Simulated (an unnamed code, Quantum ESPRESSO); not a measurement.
# Evanescent states of SrZrO3, cubic perovskite type, lattice constant set to 4.117 Å, part 2 of 4

Aim: how fast states decay in the gap of SrZrO3, cubic perovskite type, lattice constant set to 4.117 Å.

Quantum ESPRESSO 7.5; plane-wave DFT, LDA, GBRV ultrasoft pseudopotentials; cross-check by the unnamed code with PAW datasets.

So far. Step 2 (Ground state): The run needed 10 iterations to bring the estimated error under 1e-09 Ry.

The structure was built from a prototype and need not be the compound's stable phase.

### Step 3. Complex bands with pwcond.x

Level of this step: complex band structure by pwcond; plane-wave DFT, LDA, GBRV ultrasoft pseudopotentials (Quantum ESPRESSO).

ikind = 0 solves one period of the crystal for all kz, real and complex, at each energy and k across. ewind and epsproj trim the two-dimensional plane-wave basis; nz1 sets the subslabs.

cbs.in reads:

```
&inputcond
  outdir = './out'
  prefixl = 'scf'
  band_file = 'cbs'
  ikind = 0
  ewind = 4.0
  epsproj = 1e-05
  nz1 = 7
  energy0 = 4.93
  denergy = -0.17
/
4
  0.00000000 0.00000000 1.00000000
  0.50000000 0.00000000 1.00000000
  0.50000000 0.50000000 1.00000000
  0.25000000 0.00000000 1.00000000
42
```

Started as:

```bash
$ OMP_NUM_THREADS=1 mpirun -n 2 pwcond.x -in cbs.in > cbs.out
```

Output:

```text
[banner, memory and clock lines left out]
Program PWCOND v.7.5 starts

          URL

     ./out/scf.save/

     IMPORTANT: XC functional enforced from input :
     Exchange-correlation= PZ
                           (   1   1   0   0   0   0   0)
     Any further DFT definition will be discarded
     Please, verify this is what you really want

     Check: negative core charge=   -0.000003

     negative rho (up, down):  1.322E-01 0.000E+00
     Reading collected, re-writing distributed wavefunctions

===== INPUT FILE containing the left lead =====

     GEOMETRY:

     lattice parameter (alat)  =       7.7800  a.u.
     the volume                =     470.9114 (a.u.)^3
     the cross section         =      60.5284 (a.u.)^2
     l of the unit cell        =       1.0000 (alat)
     number of atoms/cell      =            5
     number of atomic types    =            3

     crystal axes: (cart. coord. in units of alat)
               a(1) = (  1.0000  0.0000  0.0000 )
               a(2) = (  0.0000  1.0000  0.0000 )
               a(3) = (  0.0000  0.0000  1.0000 )

   Cartesian axes

     site n.     atom                  positions (alat units)
          1        Sr     tau(  1)=(  0.0000  0.0000  1.0000  )
          2        O      tau(  2)=(  0.5000  0.5000  1.0000  )
          3        Zr     tau(  3)=(  0.5000  0.5000  0.5000  )
          4        O      tau(  4)=(  0.5000  0.0000  0.5000  )
          5        O      tau(  5)=(  0.0000  0.5000  0.5000  )

     nr1s                      =           32
     nr2s                      =           32
     nr3s                      =           32
     nr1sx                     =           32
     nr2sx                     =           32
     nr3sx                     =           32
     nr1                       =           36
     nr2                       =           36
     nr3                       =           36
     nr1x                      =           36
     nr2x                      =           36
     nr3x                      =           36

 _______________________________
  Radii of nonlocal spheres:

     type       ibeta     ang. mom.          radius (alat units)
       Sr         1         0                    0.2188
       Sr         2         0                    0.2188
       Sr         3         1                    0.2188
       Sr         4         1                    0.2188
       Sr         5         2                    0.2188
       Sr         6         2                    0.2188
       O          1         0                    0.1610
       O          2         0                    0.1610
       O          3         1                    0.1610
       O          4         1                    0.1610
       O          5         2                    0.1610
       Zr         1         0                    0.2868
       Zr         2         0                    0.2868
       Zr         3         1                    0.2868
       Zr         4         1                    0.2868
       Zr         5         2                    0.2868
       Zr         6         2                    0.2868
----- General information -----

----- Complex band structure calculation -----

     nrx                       =           32
     nry                       =           32
     nz1                       =            7

     energy0               =         4.9E+00
     denergy               =        -1.7E-01
     nenergy               =         42
     ecut2d                =         4.0E+01
     ewind                 =         4.0E+00
     epsproj               =         1.0E-05

     number of k_|| points=    4
                       cryst. coord.
        k(    1) = (   0.0000000   0.0000000), wk =   0.2500000
        k(    2) = (   0.5000000   0.0000000), wk =   0.2500000
        k(    3) = (   0.5000000   0.5000000), wk =   0.2500000
        k(    4) = (   0.2500000   0.0000000), wk =   0.2500000
----- Information about left lead -----

     nocros                   =           31
     noins                    =           44
     norb                     =          106
     norbf                    =          106
     nrz                      =           32

      iorb      type   ibeta   ang. mom.   m       position (alat)
        1        1       1        0        1   taunew(   1)=(  0.0000  0.0000  0.0000)
        2        1       2        0        1   taunew(   2)=(  0.0000  0.0000  0.0000)
        3        1       3        1        1   taunew(   3)=(  0.0000  0.0000  0.0000)
        4        1       3        1        2   taunew(   4)=(  0.0000  0.0000  0.0000)
        5        1       3        1        3   taunew(   5)=(  0.0000  0.0000  0.0000)
        6        1       4        1        1   taunew(   6)=(  0.0000  0.0000  0.0000)
        7        1       4        1        2   taunew(   7)=(  0.0000  0.0000  0.0000)
        8        1       4        1        3   taunew(   8)=(  0.0000  0.0000  0.0000)
        9        1       5        2        1   taunew(   9)=(  0.0000  0.0000  0.0000)
       10        1       5        2        2   taunew(  10)=(  0.0000  0.0000  0.0000)
       11        1       5        2        3   taunew(  11)=(  0.0000  0.0000  0.0000)
       12        1       5        2        4   taunew(  12)=(  0.0000  0.0000  0.0000)
       13        1       5        2        5   taunew(  13)=(  0.0000  0.0000  0.0000)
       14        1       6        2        1   taunew(  14)=(  0.0000  0.0000  0.0000)
       15        1       6        2        2   taunew(  15)=(  0.0000  0.0000  0.0000)
       16        1       6        2        3   taunew(  16)=(  0.0000  0.0000  0.0000)
       17        1       6        2        4   taunew(  17)=(  0.0000  0.0000  0.0000)
       18        1       6        2        5   taunew(  18)=(  0.0000  0.0000  0.0000)
       19        2       1        0        1   taunew(  19)=(  0.5000  0.5000  0.0000)
       20        2       2        0        1   taunew(  20)=(  0.5000  0.5000  0.0000)
       21        2       3        1        1   taunew(  21)=(  0.5000  0.5000  0.0000)
       22        2       3        1        2   taunew(  22)=(  0.5000  0.5000  0.0000)
       23        2       3        1        3   taunew(  23)=(  0.5000  0.5000  0.0000)
       24        2       4        1        1   taunew(  24)=(  0.5000  0.5000  0.0000)
       25        2       4        1        2   taunew(  25)=(  0.5000  0.5000  0.0000)
       26        2       4        1        3   taunew(  26)=(  0.5000  0.5000  0.0000)
       27        2       5        2        1   taunew(  27)=(  0.5000  0.5000  0.0000)
       28        2       5        2        2   taunew(  28)=(  0.5000  0.5000  0.0000)
[...]
40        3       5        2        1   taunew(  40)=(  0.5000  0.5000  0.5000)
       41        3       5        2        2   taunew(  41)=(  0.5000  0.5000  0.5000)
       42        3       5        2        3   taunew(  42)=(  0.5000  0.5000  0.5000)
       43        3       5        2        4   taunew(  43)=(  0.5000  0.5000  0.5000)
       44        3       5        2        5   taunew(  44)=(  0.5000  0.5000  0.5000)
       45        3       6        2        1   taunew(  45)=(  0.5000  0.5000  0.5000)
       46        3       6        2        2   taunew(  46)=(  0.5000  0.5000  0.5000)
       47        3       6        2        3   taunew(  47)=(  0.5000  0.5000  0.5000)
       48        3       6        2        4   taunew(  48)=(  0.5000  0.5000  0.5000)
       49        3       6        2        5   taunew(  49)=(  0.5000  0.5000  0.5000)
       50        2       1        0        1   taunew(  50)=(  0.5000  0.0000  0.5000)
       51        2       2        0        1   taunew(  51)=(  0.5000  0.0000  0.5000)
       52        2       3        1        1   taunew(  52)=(  0.5000  0.0000  0.5000)
       53        2       3        1        2   taunew(  53)=(  0.5000  0.0000  0.5000)
       54        2       3        1        3   taunew(  54)=(  0.5000  0.0000  0.5000)
       55        2       4        1        1   taunew(  55)=(  0.5000  0.0000  0.5000)
       56        2       4        1        2   taunew(  56)=(  0.5000  0.0000  0.5000)
       57        2       4        1        3   taunew(  57)=(  0.5000  0.0000  0.5000)
       58        2       5        2        1   taunew(  58)=(  0.5000  0.0000  0.5000)
       59        2       5        2        2   taunew(  59)=(  0.5000  0.0000  0.5000)
       60        2       5        2        3   taunew(  60)=(  0.5000  0.0000  0.5000)
       61        2       5        2        4   taunew(  61)=(  0.5000  0.0000  0.5000)
       62        2       5        2        5   taunew(  62)=(  0.5000  0.0000  0.5000)
       63        2       1        0        1   taunew(  63)=(  0.0000  0.5000  0.5000)
       64        2       2        0        1   taunew(  64)=(  0.0000  0.5000  0.5000)
       65        2       3        1        1   taunew(  65)=(  0.0000  0.5000  0.5000)
       66        2       3        1        2   taunew(  66)=(  0.0000  0.5000  0.5000)
       67        2       3        1        3   taunew(  67)=(  0.0000  0.5000  0.5000)
       68        2       4        1        1   taunew(  68)=(  0.0000  0.5000  0.5000)
       69        2       4        1        2   taunew(  69)=(  0.0000  0.5000  0.5000)
       70        2       4        1        3   taunew(  70)=(  0.0000  0.5000  0.5000)
       71        2       5        2        1   taunew(  71)=(  0.0000  0.5000  0.5000)
       72        2       5        2        2   taunew(  72)=(  0.0000  0.5000  0.5000)
       73        2       5        2        3   taunew(  73)=(  0.0000  0.5000  0.5000)
       74        2       5        2        4   taunew(  74)=(  0.0000  0.5000  0.5000)
       75        2       5        2        5   taunew(  75)=(  0.0000  0.5000  0.5000)
       76        1       1        0        1   taunew(  76)=(  0.0000  0.0000  1.0000)
       77        1       2        0        1   taunew(  77)=(  0.0000  0.0000  1.0000)
       78        1       3        1        1   taunew(  78)=(  0.0000  0.0000  1.0000)
       79        1       3        1        2   taunew(  79)=(  0.0000  0.0000  1.0000)
       80        1       3        1        3   taunew(  80)=(  0.0000  0.0000  1.0000)
       81        1       4        1        1   taunew(  81)=(  0.0000  0.0000  1.0000)
       82        1       4        1        2   taunew(  82)=(  0.0000  0.0000  1.0000)
       83        1       4        1        3   taunew(  83)=(  0.0000  0.0000  1.0000)
       84        1       5        2        1   taunew(  84)=(  0.0000  0.0000  1.0000)
       85        1       5        2        2   taunew(  85)=(  0.0000  0.0000  1.0000)
       86        1       5        2        3   taunew(  86)=(  0.0000  0.0000  1.0000)
       87        1       5        2        4   taunew(  87)=(  0.0000  0.0000  1.0000)
       88        1       5        2        5   taunew(  88)=(  0.0000  0.0000  1.0000)
       89        1       6        2        1   taunew(  89)=(  0.0000  0.0000  1.0000)
       90        1       6        2        2   taunew(  90)=(  0.0000  0.0000  1.0000)
       91        1       6        2        3   taunew(  91)=(  0.0000  0.0000  1.0000)
       92        1       6        2        4   taunew(  92)=(  0.0000  0.0000  1.0000)
       93        1       6        2        5   taunew(  93)=(  0.0000  0.0000  1.0000)
       94        2       1        0        1   taunew(  94)=(  0.5000  0.5000  1.0000)
       95        2       2        0        1   taunew(  95)=(  0.5000  0.5000  1.0000)
       96        2       3        1        1   taunew(  96)=(  0.5000  0.5000  1.0000)
       97        2       3        1        2   taunew(  97)=(  0.5000  0.5000  1.0000)
       98        2       3        1        3   taunew(  98)=(  0.5000  0.5000  1.0000)
       99        2       4        1        1   taunew(  99)=(  0.5000  0.5000  1.0000)
      100        2       4        1        2   taunew( 100)=(  0.5000  0.5000  1.0000)
      101        2       4        1        3   taunew( 101)=(  0.5000  0.5000  1.0000)
      102        2       5        2        1   taunew( 102)=(  0.5000  0.5000  1.0000)
      103        2       5        2        2   taunew( 103)=(  0.5000  0.5000  1.0000)
      104        2       5        2        3   taunew( 104)=(  0.5000  0.5000  1.0000)
      105        2       5        2        4   taunew( 105)=(  0.5000  0.5000  1.0000)
      106        2       5        2        5   taunew( 106)=(  0.5000  0.5000  1.0000)
 ngper, shell number =          193          29
 ngper, n2d =          193         128
---  E-Ef =    4.9300000  k =    0.0000000   0.0000000
---  ie =          1  ik =          1
 Nchannels of the left tip =            5
 Right moving states:
   k1(2pi/a)   k2(2pi/a)   E-Ef (eV)
   0.0552431   0.0000000   4.9300000
   0.0594077   0.0000000   4.9300000
   0.1387413   0.0000000   4.9300000
   0.2962492  -0.0000000   4.9300000
   0.2962492  -0.0000000   4.9300000
 Left moving states:
   k1(2pi/a)   k2(2pi/a)   E-Ef (eV)
  -0.0552431   0.0000000   4.9300000
  -0.0594077   0.0000000   4.9300000
  -0.1387414   0.0000000   4.9300000
  -0.2962492  -0.0000000   4.9300000
  -0.2962492  -0.0000000   4.9300000

---  E-Ef =    4.7600000  k =    0.0000000   0.0000000
---  ie =          2  ik =          1
 Nchannels of the left tip =            3
 Right moving states:
   k1(2pi/a)   k2(2pi/a)   E-Ef (eV)
   0.1030796   0.0000000   4.7600000
   0.2750515  -0.0000000   4.7600000
   0.2750515  -0.0000000   4.7600000
 Left moving states:
   k1(2pi/a)   k2(2pi/a)   E-Ef (eV)
  -0.1030797   0.0000000   4.7600000
  -0.2750515  -0.0000000   4.7600000
  -0.2750515  -0.0000000   4.7600000
[... further energies and points left out ...]
---  E-Ef =   -1.8700000  k =    0.2500000   0.0000000
---  ie =         41  ik =          4
 Nchannels of the left tip =            2
 Right moving states:
   k1(2pi/a)   k2(2pi/a)   E-Ef (eV)
  -0.1350475   0.0000000  -1.8700000
  -0.2313553   0.0000000  -1.8700000
 Left moving states:
   k1(2pi/a)   k2(2pi/a)   E-Ef (eV)
   0.1350475   0.0000000  -1.8700000
   0.2313553   0.0000000  -1.8700000

---  E-Ef =   -2.0400000  k =    0.2500000   0.0000000
---  ie =         42  ik =          4
 Nchannels of the left tip =            4
 Right moving states:
   k1(2pi/a)   k2(2pi/a)   E-Ef (eV)
  -0.0450482   0.0000000  -2.0400000
  -0.1699034   0.0000000  -2.0400000
  -0.1796629   0.0000000  -2.0400000
  -0.3140228   0.0000000  -2.0400000
 Left moving states:
   k1(2pi/a)   k2(2pi/a)   E-Ef (eV)
   0.0450483   0.0000000  -2.0400000
   0.1699034   0.0000000  -2.0400000
   0.1796629   0.0000000  -2.0400000
   0.3140228   0.0000000  -2.0400000

Note: The following floating-point exceptions are signalling: IEEE_UNDERFLOW_FLAG IEEE_DENORMAL
Note: The following floating-point exceptions are signalling: IEEE_UNDERFLOW_FLAG IEEE_DENORMAL
```

Hardware: 2 MPI ranks of Intel Xeon Platinum 8488C (Sapphire Rapids), shared host.

This step gave:

```
peak of the smallest κ at the zone centre : 0.287 Å⁻¹
energy of the peak at the zone centre     : 2.04 eV
peak of the smallest κ at (1/2, 0)        : 0.322 Å⁻¹
peak of the smallest κ at (1/4, 0)        : 0.308 Å⁻¹
```

K across = (0, 0) in the cell's reciprocal vectors; values within 0.0025 1/Å of each other count once, columns are sorted by size at each energy, a dash where no further value was kept. The Im kz of the slowest decaying states by energy, zero at the highest filled level of the SCF mesh:

| energy (eV) | decay 1 (Å⁻¹) | decay 2 (Å⁻¹) | decay 3 (Å⁻¹) |
| --- | --- | --- | --- |
| -2.04 | 0.243 | 0.337 | 0.935 |
| -1.70 | 0.142 | 0.28 | 0.916 |
| -1.36 | 0.28 | 0.522 | 0.895 |
| -1.02 | 0.077 | 0.096 | 0.354 |
| -0.68 | 0.263 | 0.295 | 0.402 |
| -0.34 | 0.375 | 0.427 | 0.434 |
| 0.00 | 0.123 | 0.269 | 0.422 |
| 0.34 | 0.179 | 0.315 | 0.452 |
| 0.68 | 0.215 | 0.331 | 0.471 |
| 1.02 | 0.242 | 0.334 | 0.48 |
| 1.36 | 0.262 | 0.328 | 0.477 |
| 1.53 | 0.27 | 0.322 | 0.474 |
| 1.87 | 0.282 | 0.304 | 0.466 |
| 2.21 | 0.277 | 0.291 | 0.453 |
| 2.55 | 0.238 | 0.295 | 0.438 |
| 2.89 | 0.182 | 0.294 | 0.419 |
| 3.23 | 0.073 | 0.194 | 0.285 |
| 3.57 | 0.264 | 0.378 | 0.46 |
| 3.91 | 0.226 | 0.234 | 0.338 |
| 4.25 | 0.159 | 0.282 | 0.31 |
| 4.59 | 0.198 | 0.217 | 0.355 |
| 4.93 | 0.343 | 0.438 | 0.701 |

K across = (0, 0) in the cell's reciprocal vectors. Table of Re kz of states that move upwards by energy, zero at the highest filled level of the SCF mesh:

| energy (eV) | channel 1 (Å⁻¹) | channel 2 (Å⁻¹) | channel 3 (Å⁻¹) | channel 4 (Å⁻¹) | channel 5 (Å⁻¹) | channel 6 (Å⁻¹) |
| --- | --- | --- | --- | --- | --- | --- |
| -2.04 | -0.527 | -0.514 | -0.514 | -0.209 | - | - |
| -1.70 | -0.649 | -0.481 | -0.481 | -0.396 | - | - |
| -1.36 | -0.339 | -0.311 | -0.281 | -0.281 | - | - |
| -1.02 | -0.241 | - | - | - | - | - |
| -0.68 | -0.170 | - | - | - | - | - |
| -0.34 | -0.389 | -0.389 | -0.0701 | - | - | - |
| 0.00 | - | - | - | - | - | - |
| 0.34 | - | - | - | - | - | - |
| 0.68 | - | - | - | - | - | - |
| 1.02 | - | - | - | - | - | - |
| 1.36 | - | - | - | - | - | - |
| 1.87 | - | - | - | - | - | - |
| 2.21 | - | - | - | - | - | - |
| 2.55 | - | - | - | - | - | - |
| 2.89 | - | - | - | - | - | - |
| 3.23 | - | - | - | - | - | - |
| 3.57 | 0.162 | 0.162 | 0.455 | - | - | - |
| 3.91 | 0.250 | 0.250 | - | - | - | - |
| 4.25 | 0.322 | 0.322 | - | - | - | - |
| 4.59 | 0.0812 | 0.388 | 0.388 | - | - | - |
| 4.93 | 0.0843 | 0.0907 | 0.212 | 0.452 | 0.452 | - |

K across = (1/2, 0) in the cell's reciprocal vectors; values within 0.0025 1/Å of each other count once, columns are sorted by size at each energy, a dash where no further value was kept. The Im kz of the slowest decaying states by energy, zero at the highest filled level of the SCF mesh:

| energy (eV) | decay 1 (Å⁻¹) | decay 2 (Å⁻¹) | decay 3 (Å⁻¹) |
| --- | --- | --- | --- |
| -2.04 | 0.201 | 0.225 | 0.519 |
| -1.87 | 0.091 | 0.11 | 0.25 |
| -1.70 | 0.268 | 0.275 | 0.415 |
| -1.53 | 0.223 | 0.361 | 0.47 |
| -1.36 | 0.19 | 0.425 | 0.446 |
| -1.02 | 0.397 | 0.57 | 0.673 |
| -0.85 | 0.454 | 0.592 | 0.693 |
| -0.68 | 0.116 | 0.5 | 0.611 |
| -0.51 | 0.539 | 0.626 | 0.832 |
| -0.34 | 0.064 | 0.136 | 0.572 |
| -0.17 | 0.122 | 0.249 | 0.6 |
| 0.00 | 0.157 | 0.16 | 0.298 |
| 0.17 | 0.183 | 0.306 | 0.327 |
| 0.34 | 0.205 | 0.345 | 0.442 |
| 0.68 | 0.239 | 0.366 | 0.566 |
| 0.85 | 0.252 | 0.371 | 0.576 |
| 1.02 | 0.264 | 0.373 | 0.583 |
| 1.19 | 0.275 | 0.373 | 0.588 |
| 1.36 | 0.284 | 0.371 | 0.591 |
| 1.53 | 0.292 | 0.367 | 0.593 |
| 1.70 | 0.3 | 0.362 | 0.593 |
| 1.87 | 0.307 | 0.355 | 0.593 |
| 2.04 | 0.313 | 0.345 | 0.591 |
| 2.21 | 0.318 | 0.335 | 0.588 |
| 2.55 | 0.307 | 0.326 | 0.579 |
| 2.72 | 0.29 | 0.33 | 0.574 |
| 2.89 | 0.27 | 0.333 | 0.567 |
| 3.06 | 0.246 | 0.335 | 0.56 |
| 3.23 | 0.217 | 0.337 | 0.551 |
| 3.40 | 0.182 | 0.338 | 0.542 |
| 3.57 | 0.133 | 0.339 | 0.531 |
| 3.74 | 0.037 | 0.34 | 0.519 |
| 3.91 | 0.34 | 0.506 | 0.629 |
| 4.25 | 0.338 | 0.476 | 0.61 |
| 4.42 | 0.337 | 0.459 | 0.6 |
| 4.59 | 0.335 | 0.44 | 0.589 |
| 4.76 | 0.333 | 0.418 | 0.574 |
| 4.93 | 0.33 | 0.393 | 0.543 |

K across = (1/2, 1/2) in the cell's reciprocal vectors; values within 0.0025 1/Å of each other count once, columns are sorted by size at each energy, a dash where no further value was kept. Table of Im kz of the slowest decaying states by energy, zero at the highest filled level of the SCF mesh:

| energy (eV) | decay 1 (Å⁻¹) | decay 2 (Å⁻¹) | decay 3 (Å⁻¹) |
| --- | --- | --- | --- |
| -2.04 | 0.152 | 0.541 | 0.977 |
| -1.87 | 0.148 | 0.559 | 0.987 |
| -1.70 | 0.126 | 0.576 | 0.995 |
| -1.53 | 0.076 | 0.59 | 1.00 |
| -1.36 | 0.604 | 1.01 | 1.13 |
| -1.02 | 0.627 | 1.01 | 1.04 |
| -0.85 | 0.637 | 0.984 | 1.01 |
| -0.68 | 0.02 | 0.646 | 0.917 |
| -0.51 | 0.103 | 0.654 | 0.833 |
| -0.34 | 0.143 | 0.662 | 0.717 |
| -0.17 | 0.172 | 0.519 | 0.668 |
| 0.00 | 0.017 | 0.195 | 0.674 |
| 0.17 | 0.191 | 0.215 | 0.554 |
| 0.34 | 0.232 | 0.266 | 0.684 |
| 0.68 | 0.26 | 0.363 | 0.692 |
| 0.85 | 0.272 | 0.4 | 0.695 |
| 1.02 | 0.282 | 0.43 | 0.697 |
| 1.19 | 0.292 | 0.457 | 0.699 |
| 1.36 | 0.301 | 0.479 | 0.701 |
| 1.53 | 0.308 | 0.499 | 0.702 |
| 1.70 | 0.315 | 0.516 | 0.702 |
| 1.87 | 0.322 | 0.53 | 0.702 |
| 2.04 | 0.327 | 0.541 | 0.701 |
| 2.21 | 0.332 | 0.551 | 0.7 |
| 2.55 | 0.34 | 0.563 | 0.697 |
| 2.72 | 0.344 | 0.566 | 0.694 |
| 2.89 | 0.347 | 0.567 | 0.691 |
| 3.06 | 0.349 | 0.567 | 0.688 |
| 3.23 | 0.351 | 0.565 | 0.684 |
| 3.40 | 0.353 | 0.561 | 0.679 |
| 3.57 | 0.354 | 0.555 | 0.674 |
| 3.74 | 0.354 | 0.548 | 0.668 |
| 3.91 | 0.355 | 0.539 | 0.662 |
| 4.25 | 0.354 | 0.516 | 0.648 |
| 4.42 | 0.353 | 0.502 | 0.641 |
| 4.59 | 0.351 | 0.486 | 0.632 |
| 4.76 | 0.349 | 0.468 | 0.623 |
| 4.93 | 0.346 | 0.448 | 0.577 |

[end of part 2 of 4]

[Logs are printed without paths, hosts, clocks, repeated set-up lines and the standing remarks that a program may print on its own settings, such as how far it seeks lower states.]

[Hosts, paths, dates, database ids (printed as entryN), source tags and the programs' standing remarks are cut or masked in the printed files.]

[Maps of the electrostatic potential energy from the unnamed code leave out the sawtooth potential of an applied field or a dipole correction, so their vacuum need not be flat; planar profiles and work functions include it.]
